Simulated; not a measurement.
# 1T-GeClBr bilayer, like faces together: dipole of the cell against applied field, fitted and tested on a withheld row

System: 1T-GeClBr bilayer, like faces together, 2 Br, 2 Ge and 2 Cl in the cell. Cell as run: a = 3.949, b = 3.949, c = 27.159 Å, angles 90.0, 90.0, 120.0°, 6 atoms. From the study “1T-GeClBr bilayer (like faces together) in a perpendicular field”.

Method: plane-wave DFT, PBE-D3(BJ), built-in PAW; response to a field along the normal, atoms held. The program's warnings: xc potential rough in thin density. Semilocal functionals give gaps that are too small, and excitons are not included. The field series itself is without spin-orbit coupling.

Computed values, one withheld:

```csv
applied field (V/Å),dipole of the cell (e·Å)
-0.3,-0.2054
-0.1,?
0,-0.0015
0.1,0.0664
0.5,0.3386
```

Fit the rows given and predict the dipole of the cell at applied field = -0.1 V/Å.

**Law.** In a weak field the induced dipole is proportional to the field, so the points should lie on a straight line whose intercept is the permanent dipole. In symbols, p = c0 + c1 F, with dipole of the cell in e·Å.

**Fit.** Least squares on 4 rows: the means are 0.075 for F and 0.049525 for the value; the sums about the means are Sxx = 0.3275 and Sxy = 0.222703. So c1 = Sxy/Sxx = 0.680008 and c0 = 0.049525 − c1 × 0.075 = -0.0014756.

```csv
applied field (V/Å),computed,fit,computed − fit
-0.3,-0.2054,-0.20548,0.00008
0,-0.0015,-0.00148,-0.00002
0.1,0.0664,0.06653,-0.00013
0.5,0.3386,0.33853,0.00007
```

The slope, 0.68 e Å²/V, is the response of the cell; times 14.40 eV Å it is a polarisability volume α of 9.79 Å³. Over the cell's area of 13.5 Å², 4πα/A = 9.11 Å, which in a slab model is d (1 − 1/ε).

**Prediction.** At applied field = -0.1 V/Å the law predicts -0.06948 e·Å. The computed value is -0.0695 e·Å, within one unit of its last digit of the prediction. The row lies between fitted rows, so this is an interpolation. The miss is of the size of the rounding of the printed values.

Measured cost of this study's runs, whether or not they are used above (PBE-D3(BJ), GeBrCl, 6 atoms, k-mesh 18×18×1, cutoff 420 eV), all on 4 threads of Arm Neoverse V1, shared host:

| run | runs | wall time |
| --- | --- | --- |
| SCF, bands and DOS | 2 | 31 to 35 s each |
| SCF and bands | 3 | 25 to 26 s each |

[Logs are printed without paths, hosts, clocks, repeated set-up lines and the standing remarks that a program may print on its own settings, such as how far it seeks lower states.]

[Hosts, paths, dates, database ids (printed as entryN), source tags and the programs' standing remarks are cut or masked in the printed files.]

[Maps of the electrostatic potential energy from the program leave out the sawtooth potential of an applied field or a dipole correction, so their vacuum need not be flat; planar profiles and work functions include it.]
